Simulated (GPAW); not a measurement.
# STM contrast on 2H-TiI2 monolayer, part 2 of 2

What would a tunnelling microscope show on 2H-TiI2 monolayer?

GPAW 26.7.0; GPAW, PAW setups; layer in a repeated cell with vacuum, relaxation of atoms and in-plane cell (the session's first sound run).

So far. Step 2 (Relaxing the atoms): The relaxation lowered the energy of the cell by 0.113 eV (energies extrapolated to zero smearing; the optimiser's log prints free energies). The largest force left on a free atom is 0.0061 eV/Å.

## (3) Plane waves, PBE (continued)

Level of this step: GPAW, PAW setups; slab in vacuum (GPAW).

Local density of states summed over the bias window over a1 and a2. Sample bias -1 V, constant height 3.5 Å over the top atom.

Values in units of 1e-5 arbitrary, 12 rows by 16 columns, each cell a mean:
```
0.8 0.9 0.9 1.0 1.1 1.2 1.3 1.3 1.3 1.3 1.2 1.1 1.0 0.9 0.8 0.8
0.9 0.9 1.0 1.1 1.2 1.3 1.4 1.4 1.4 1.3 1.2 1.1 1.0 0.9 0.9 0.9
1.0 1.1 1.2 1.3 1.4 1.4 1.5 1.4 1.4 1.3 1.2 1.1 1.0 0.9 0.9 0.9
1.1 1.2 1.3 1.4 1.4 1.5 1.5 1.4 1.4 1.3 1.2 1.1 1.0 1.0 1.0 1.0
1.2 1.3 1.4 1.4 1.5 1.5 1.5 1.4 1.3 1.2 1.1 1.1 1.0 1.0 1.0 1.1
1.2 1.3 1.4 1.4 1.4 1.4 1.4 1.3 1.3 1.2 1.1 1.1 1.0 1.0 1.1 1.2
1.2 1.2 1.3 1.3 1.3 1.3 1.2 1.2 1.1 1.1 1.1 1.1 1.1 1.1 1.1 1.2
1.1 1.1 1.2 1.2 1.1 1.1 1.1 1.1 1.1 1.1 1.0 1.0 1.1 1.1 1.1 1.1
1.0 1.0 1.0 1.0 1.0 1.0 1.0 1.0 1.0 1.1 1.1 1.0 1.0 1.0 1.0 1.0
0.9 0.9 0.9 0.9 0.9 1.0 1.0 1.0 1.1 1.1 1.1 1.1 1.0 1.0 1.0 0.9
0.8 0.8 0.8 0.9 0.9 1.0 1.0 1.1 1.1 1.1 1.1 1.1 1.0 0.9 0.9 0.9
0.8 0.8 0.9 0.9 1.0 1.1 1.1 1.2 1.2 1.2 1.1 1.1 1.0 0.9 0.9 0.8
```
Columns: a1 from 0 to 0.944; rows upwards: a2 from 0 to 0.944.

Tip height over the top atom over a1 and a2. Sample bias 1.5 V, constant current at the mean current 3.5 Å over the top atom.

Ten even steps from '0' (3.44 Å) to '9' (3.55 Å):
```
222356666666653222
224567788877654222
235678899887653222
356789999987653323
467899999987643333
567899999876543334
668999999866432234
668999998665322235
668899886654311345
667888766543212345
667777665432002345
566666543320002334
455554432110011234
334333322122212233
222233322333322333
222223333444333322
222233445555443322
222234566666543222
```
Columns: a1 from 0 to 0.944; rows upwards: a2 from 0 to 0.944.

Local density of states summed over the bias window over a1 and a2. Sample bias 1.5 V, constant height 3.5 Å over the top atom.

Values in units of 1e-4 arbitrary, 12 rows by 16 columns, each cell a mean:
```
1.3 1.3 1.3 1.3 1.4 1.4 1.4 1.4 1.4 1.4 1.4 1.3 1.3 1.3 1.3 1.3
1.3 1.3 1.3 1.4 1.4 1.4 1.4 1.4 1.4 1.4 1.4 1.4 1.3 1.3 1.3 1.3
1.3 1.3 1.4 1.4 1.4 1.5 1.5 1.5 1.4 1.4 1.4 1.3 1.3 1.3 1.3 1.3
1.3 1.4 1.4 1.4 1.5 1.5 1.5 1.5 1.4 1.4 1.4 1.3 1.3 1.3 1.3 1.3
1.4 1.4 1.4 1.5 1.5 1.5 1.5 1.4 1.4 1.4 1.3 1.3 1.3 1.3 1.3 1.3
1.4 1.4 1.4 1.4 1.5 1.4 1.4 1.4 1.4 1.3 1.3 1.3 1.3 1.3 1.3 1.3
1.4 1.4 1.4 1.4 1.4 1.4 1.4 1.4 1.3 1.3 1.3 1.3 1.3 1.3 1.3 1.3
1.4 1.4 1.4 1.4 1.4 1.4 1.3 1.3 1.3 1.3 1.2 1.2 1.3 1.3 1.3 1.3
1.3 1.3 1.3 1.3 1.3 1.3 1.3 1.3 1.3 1.3 1.2 1.3 1.3 1.3 1.3 1.3
1.3 1.3 1.3 1.3 1.3 1.3 1.3 1.3 1.3 1.3 1.3 1.3 1.3 1.3 1.3 1.3
1.3 1.3 1.3 1.3 1.3 1.3 1.3 1.3 1.3 1.3 1.3 1.3 1.3 1.3 1.3 1.3
1.3 1.3 1.3 1.3 1.3 1.3 1.3 1.3 1.4 1.4 1.3 1.3 1.3 1.3 1.3 1.3
```
Columns: a1 from 0 to 0.944; rows upwards: a2 from 0 to 0.944.

The layer is gapped, so the Fermi level lies somewhere inside the gap, set by smearing and numerics, and these work functions are no property of the material; the band edges below the vacuum level are. The potential is flat to 3.1e-4 eV/Å where it is read, so the vacuum is wide enough.

## (4) A changed run

One more run, with changed settings.

The input, run.py:

```python
import json
import numpy as np
from ase import Atoms
from gpaw import GPAW, PW

slab = Atoms(
    ['I', 'Ti', 'I'],
    positions=[
        [-0.00000, 2.17401, 7.00000],
        [0.00000, 0.00000, 8.81434],
        [-0.00000, 2.17401, 10.62868]],
    cell=[[3.76548, -0.0, 0.0], [-1.88274, 3.261, 0.0], [0.0, 0.0, 17.6287]],
    pbc=[True, True, False])

slab.calc = GPAW(mode=PW(400), xc='PBE', kpts={'size': (9, 9, 1), 'gamma': True},
                 occupations={'name': 'fermi-dirac', 'width': 0.05}, nbands='160%',
                 convergence={'density': 1e-05}, maxiter=3,
                 poissonsolver={'dipolelayer': 'xy'},
                 symmetry={'tolerance': 1e-3}, txt='slab.txt')
result = {}
energy = slab.get_potential_energy()
fermi = slab.calc.get_fermi_level()
v = slab.calc.get_electrostatic_potential().mean((0, 1)) - fermi
n = slab.calc.get_pseudo_density().mean((0, 1))
L = slab.cell[2, 2]
z = np.arange(len(v)) * L / len(v)
low, high = slab.positions[:, 2].min(), slab.positions[:, 2].max()
below, above = np.interp([low - 4.8, high + 4.8], z, v)
slopes = [np.interp(x, z, np.gradient(v, z)) for x in (low - 4.8, high + 4.8)]
eps = np.array([[slab.calc.get_eigenvalues(k, s) for k in range(len(slab.calc.get_ibz_k_points()))]
                for s in range(slab.calc.get_number_of_spins())]) - fermi
top, bottom = eps[eps < 0].max(), eps[eps > 0].min()
dipole = slab.get_dipole_moment()[2]
print(f'energy {energy:.4f} eV, Fermi level {fermi:.4f} eV, dipole {dipole:.5f} e A')
print(f'potential 4.8 A off the faces, from the Fermi level: lower {below:.4f} eV, upper {above:.4f} eV')
print(f'slope of the potential there: lower {slopes[0]:.5f}, upper {slopes[1]:.5f} eV/A')
print(f'nearest levels on the mesh: {top:.4f} and {bottom:.4f} eV')
print('magnetic moment', round(slab.get_magnetic_moment(), 3))
result.update(energy=energy, fermi=fermi, dipole=dipole, below=below, above=above, slopes=slopes, edges=[top, bottom],
              z=z.tolist(), v=v.tolist(), n=n.tolist(), positions=slab.positions.tolist(),
              forces=slab.get_forces(apply_constraint=False).tolist(), moments=slab.get_magnetic_moments().tolist())
json.dump(result, open('result.json', 'w'))
```

Command:

```bash
$ OMP_NUM_THREADS=1 OPENBLAS_NUM_THREADS=1 python run.py
```

What it wrote:

```text
gpaw.KohnShamConvergenceError
```

Wall time 5.4 s (1 thread of Arm Neoverse V2, shared host); peak memory 0.18 GiB.

No converged result was reached; the numbers in the log don't describe the system.

The fault put into the input: too few SCF iterations (maxiter = 3).

## (5) Outcome

| Quantity | Value |
| --- | --- |
| work function, both faces (Fermi level placed in the gap by the smearing) | 3.38 eV |
| ionisation energy from the upper face (highest filled level on the mesh) | 3.68 eV |
| electron affinity from the upper face (lowest empty Kohn-Sham level on the mesh) | 3.00 eV |
| dipole along the normal | -1.0e-4 e Å, near the numerical noise |
| corrugation at -2 V | 0.349 Å |
| corrugation at -1 V | 0.344 Å |
| corrugation at 1.5 V | 0.105 Å |

In words: The corrugation at constant current is largest at -2 V, where the tip height varies by 0.35 Å over the cell. Negative sample bias images filled states, positive bias empty ones. The levels nearest the Fermi level on the mesh lie 0.678 eV apart, so the slab is gapped there: the smearing puts the Fermi level inside the gap, and from either face the ionisation energy is the work function plus 0.29 eV. Both are Kohn-Sham levels on the mesh, and semilocal gaps are too small, so the affinity tends to come out too large and the ionisation energy too small. The images are of Tersoff-Hamann type: an s-wave tip, no tip-sample forces, heights closer than in a microscope. With elements this heavy, spin-orbit coupling can move band edges by tenths of an eV. Biases count from a Fermi level whose place in the gap is arbitrary, so only their reach past the band edges has a meaning. The layer's cell and atoms come from the relaxation; spin-orbit coupling and temperature are left out.

[Logs are printed without paths, hosts, clocks, repeated set-up lines and the standing remarks that a program may print on its own settings, such as how far it seeks lower states.]

[Hosts, paths, dates, database ids (printed as entryN), source tags and the programs' standing remarks are cut or masked in the printed files.]
